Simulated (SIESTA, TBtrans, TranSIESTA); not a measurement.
# Transport through Pd chain with one bond drawn out by 0.3 Å, first of a series, part 5 of 5

How does the conductance change along a series of junctions, the first being Pd chain with one bond drawn out by 0.3 Å? The current runs along the third cell vector; the first and last atoms are layers of the leads.

SIESTA 5.4.2, TranSIESTA 5.4.2 and TBtrans 5.4.2; PBEsol, numerical atomic orbitals (DZP), PseudoDojo norm-conserving files converted to PSML; Green functions with half-infinite leads (the session's first sound run).

So far, conductance (G₀): step 4 (transmission at zero bias, case stretch 0.3 Å) 3.65; step 11 (another cell, case stretch 1.2 Å) 1.04; step 14 (another cell, case stretch 1.8 Å) 0.329; step 17 (another cell, case stretch 2.5 Å) 0.0844; step 20 (another cell, case stretch 3.2 Å) 0.0177.

In doubt: a PseudoDojo file used here is known to give poor structures and forces (steps 22, 23), which bears on pressures, cells, forces and phonons.

### 22. The open system under bias, box 9 × 9 × 28.2 Å, case stretch 3.2 Å, bias 0.5 V

This step: PBEsol, numerical atomic orbitals (DZP), PseudoDojo norm-conserving files converted to PSML; open system by non-equilibrium Green functions (TranSIESTA 5.4.2).

At this level the bias starts from its own zero-bias density: 0.5 V.

DEV.fdf reads:

```
SystemLabel DEV
NumberOfAtoms 10
NumberOfSpecies 1
%block ChemicalSpeciesLabel
  1 46 Pd
%endblock ChemicalSpeciesLabel
LatticeConstant 1.0 Ang
%block LatticeVectors
  9.000000 0.000000 0.000000
  0.000000 9.000000 0.000000
  0.000000 0.000000 28.200000
%endblock LatticeVectors
AtomicCoordinatesFormat Ang
%block AtomicCoordinatesAndAtomicSpecies
  4.500000 4.500000 1.250000 1
  4.500000 4.500000 3.750000 1
  4.500000 4.500000 6.250000 1
  4.500000 4.500000 8.750000 1
  4.500000 4.500000 11.250000 1
  4.500000 4.500000 16.950000 1
  4.500000 4.500000 19.450000 1
  4.500000 4.500000 21.950000 1
  4.500000 4.500000 24.450000 1
  4.500000 4.500000 26.950000 1
%endblock AtomicCoordinatesAndAtomicSpecies
XC.Functional GGA
XC.Authors PBEsol
PAO.BasisSize DZP
PAO.EnergyShift 0.01 Ry
PAO.SplitNorm 0.15
Mesh.Cutoff 300 Ry
ElectronicTemperature 300 K
Spin non-polarized
MaxSCFIterations 120
SCF.MustConverge true
SCF.DM.Tolerance 0.002
SCF.H.Tolerance 0.03 eV
TS.SCF.DM.Tolerance 0.0001
TS.SCF.H.Tolerance 3.675e-04 Ry
SCF.Mixer.Method Pulay
SCF.Mixer.Weight 0.1
SCF.Mixer.History 4
WriteMullikenPop 1
%block kgrid.MonkhorstPack
  1 0 0 0.0
  0 1 0 0.0
  0 0 6 0.0
%endblock kgrid.MonkhorstPack
%block TS.Elecs
  Left
  Right
%endblock TS.Elecs
%block TS.Elec.Left
  HS ELEC.TSHS
  DM-init bulk
  chemical-potential Left
  semi-inf-direction -A3
  electrode-position 1
  bulk true
  Eta 0.0001 eV
  Out-of-core true
  tbt.Out-of-core false
%endblock TS.Elec.Left
%block TS.Elec.Right
  HS ELEC.TSHS
  DM-init bulk
  chemical-potential Right
  semi-inf-direction +A3
  electrode-position end -1
  bulk true
  Eta 0.0001 eV
  Out-of-core true
  tbt.Out-of-core false
%endblock TS.Elec.Right
%block TS.ChemPots
  Left
  Right
%endblock TS.ChemPots
%block TS.ChemPot.Left
  mu V/2
  contour.eq
    begin
      C-Left
      T-Left
    end
%endblock TS.ChemPot.Left
%block TS.Contour.C-Left
  part circle
  from -110.0 eV + V/2 to -10 kT + V/2
  points 40
  method g-legendre
%endblock TS.Contour.C-Left
%block TS.Contour.T-Left
  part tail
  from prev to inf
  points 10
  method g-fermi
%endblock TS.Contour.T-Left
%block TS.ChemPot.Right
  mu -V/2
  contour.eq
    begin
      C-Right
      T-Right
    end
%endblock TS.ChemPot.Right
%block TS.Contour.C-Right
  part circle
  from -110.0 eV - V/2 to -10 kT - V/2
  points 40
  method g-legendre
%endblock TS.Contour.C-Right
%block TS.Contour.T-Right
  part tail
  from prev to inf
  points 10
  method g-fermi
%endblock TS.Contour.T-Right
TS.Elecs.Neglect.Principal true
TS.Contours.Eq.Pole 2.5 eV
%block TS.Contours.nEq
  neq
%endblock TS.Contours.nEq
%block TS.Contour.nEq.neq
  part line
  from -|V|/2 - 5 kT to |V|/2 + 5 kT
  delta 0.02 eV
  method mid-rule
%endblock TS.Contour.nEq.neq
SaveElectrostaticPotential true
DM.UseSaveDM true
SolutionMethod transiesta
TS.Voltage 0.5 eV
TS.SCF.dQ.Converge false
TS.Contours.nEq.Eta 0.005 eV
```

The run is started by

```bash
OMP_NUM_THREADS=1 mpirun -n 4 siesta DEV.fdf > s5.scf0.5.out
```

The program printed:

```text
[...]
initatomlists: Number of atoms, orbitals, and projectors:     10   190   180
siesta: k-grid: Number of k-points = 4
ts: Voltage                                         =    0.5000 Volts
Attempting to read DM, EDM from TSDE file... Succeeded...
InitMesh: MESH = 96 x 96 x 300 = 2764800
[...]
iscf     Eharris(eV)        E_KS(eV)     FreeEng(eV)     dDmax    Ef(eV) dHmax(eV)
[...]
ts-scf:   31   -44269.461227   -44269.453740   -44269.453740  0.000245 -4.881706  0.007823
ts-q:    71.383    53.479     0.559    53.479     0.561 -0.179E-01
[...]
ts-q:    71.383    53.479     0.559    53.479     0.561 -0.178E-01
ts-scf:   34   -44269.452221   -44269.452226   -44269.452226  0.000046 -4.881706  0.001172
[...]
SCF Convergence by DM+H criterion
max |DM_out - DM_in|         :     0.0000463488
max |H_out - H_in|      (eV) :     0.0011722233
     Q(TS) - Q(dev)          :    -0.0177795203
SCF cycle converged after 34 iterations
Total charge                  [Q]  :    179.98222
Excess charge                [dQ]  : -1.77795E-02
siesta:         Total =  -36648.815299
siesta:         Fermi =      -4.881706
dhscf: Vacuum level (max, mean) =    0.239402   -0.263085 eV
Job completed
```

Wall time 30 s (4 MPI ranks of Arm Neoverse V1, shared host); peak memory 1 GiB.

The open region is not held to a fixed charge; it ends 0.018 electron under neutrality, which is small.

### 23. Transmission and current under bias, box 9 × 9 × 28.2 Å, case stretch 3.2 Å, bias 0.5 V

This step: PBEsol, numerical atomic orbitals (DZP), PseudoDojo norm-conserving files converted to PSML; open system by non-equilibrium Green functions (TBtrans 5.4.2).

TBT.fdf reads:

```
TS.Voltage 0.5 eV
%block TBT.k
  1 0 0 0.0
  0 1 0 0.0
  0 0 1 0.0
%endblock TBT.k
%block TBT.Contour.line
  from -2.0125 eV to 2.0125 eV
  delta 0.025 eV
  method mid-rule
%endblock TBT.Contour.line
TBT.T.Bulk true
TBT.DOS.Gf true
TBT.T.Eig 3
TBT.Elecs.Eta 0.0001 eV
TBT.DOS.A true
TBT.Current.Orb true
%include DEV.fdf
```

The run is started by

```bash
OMP_NUM_THREADS=1 mpirun -n 4 tbtrans TBT.fdf > s5.tbt0.5.out
```

The program printed:

```text
[set-up: chosen lines alone; mixer, timer, moment and ruler lines and repeats of a warning are left out throughout]
                           *  WELCOME TO TBtrans  *
reinit: Reading from file TBT.fdf
reinit: System Label: DEV
tbt: Number of transport k-points = 1
tbt: Electronic temperature (reference)             =  300.0000 K
tbt: Voltage                                        =    0.5000 Volts
tbt:           >> Electrodes <<
tbt: >> Left
tbt:   Chemical shift                               =    0.250000 eV
tbt:   Electronic temperature                       =  300.000000 K
[...]
tbt:   Chemical shift                               =   -0.250000 eV
tbt:   Electronic temperature                       =  300.000000 K
tbt:   Electrode self-energy imaginary Eta          =  0.1000E-03 eV
ts:              >> TBtrans contour <<
 Left principal cell is perfect!
 Right principal cell is perfect!
Region (4): [A]-device
  [ 4 -- 7 ]
  [ 1 -- 3 ]
  [ 4 -- 5 ]
  [ 8 -- 10 ]
  [ 6 -- 7 ]
Region (4): [TRI] device region
tbt: [memory] sum of electrode and sparse: 670.141 kB
tbt: Estimated file size of DEV.TBT.nc: 2.036 MB
[...]
Currents (ensure entire Fermi function window):
Left -> Right, V [V] / I [A]: 0.500000     V / 0.281605E-06 A
Left -> Right, V [V] / P [W]: 0.500000     V / -.554499E-07 W
```

Run time: 1.8 s. Hardware: 4 MPI ranks; peak memory 0.22 GiB.

The current is 0.563 μA for both spins, so I/V is 0.0145 G0. TBtrans prints one spin, half of that. By hand: Landauer's sum over the window from -0.25 to 0.25 eV: T at five even points is 0.00567, 0.0106, 0.0148, 0.0189, 0.0224, Simpson's rule gives a mean of 0.0146, and I ≈ 77.48 µS × 0.0146 × 0.5 V = 0.566 μA, with sharp Fermi edges.

### 24. Trend over the series

This step: conductance over a series of junctions (SIESTA post-processed).

The members are gathered to read the trend.

Table of conductance by stretch:

```csv
stretch (Å),"conductance (G0 = 2e²/h, a cell)"
0.30,3.65
0.70,2.43
1.20,1.04
1.80,0.329
2.50,0.0844
3.20,0.0177
```

Thermopower against stretch:

```csv
stretch (Å),thermopower (μV/K)
0.30,1.54
0.70,-0.614
1.20,-4.03
1.80,-8.05
2.50,-11.6
3.20,-12.8
```

### 25. Outcome

```
conductance, stretch 0.3 Å : 3.65 G₀
conductance, stretch 3.2 Å : 0.0177 G₀
```

**Reading.** The conductance goes from 3.65 to 0.0177 G0 as the stretch goes from 0.3 to 3.2 Å, falling at every step. In the case stretch 0.3 Å the junction passes 92 % of what the lead's channels allow, close to ballistic. Under bias the potential overshoots the leads' levels inside the junction. The geometry stands as built, unrelaxed; at zero bias the first case bears forces up to 0.69 eV/Å on atoms away from the electrode layers. No spin polarisation was allowed, although thin structures of Pd can carry moments. The leads are evenly spaced chains of single atoms, an idealisation: real ones can dimerise or buckle, and some carry moments. Of the session's 33 records, 11 are not shown: repeated electrode runs and relaxations, cycles of the same form as earlier ones, some side tests of settings, or summaries that rest on unsound runs.

[Logs are printed without paths, hosts, clocks, repeated set-up lines and the standing remarks that a program may print on its own settings, such as how far it seeks lower states.]

[Hosts, paths, dates, database ids (printed as entryN), source tags and the programs' standing remarks are cut or masked in the printed files.]

[The hand estimate by Mott's formula is printed only where it lies within 25 % of the full integral.]
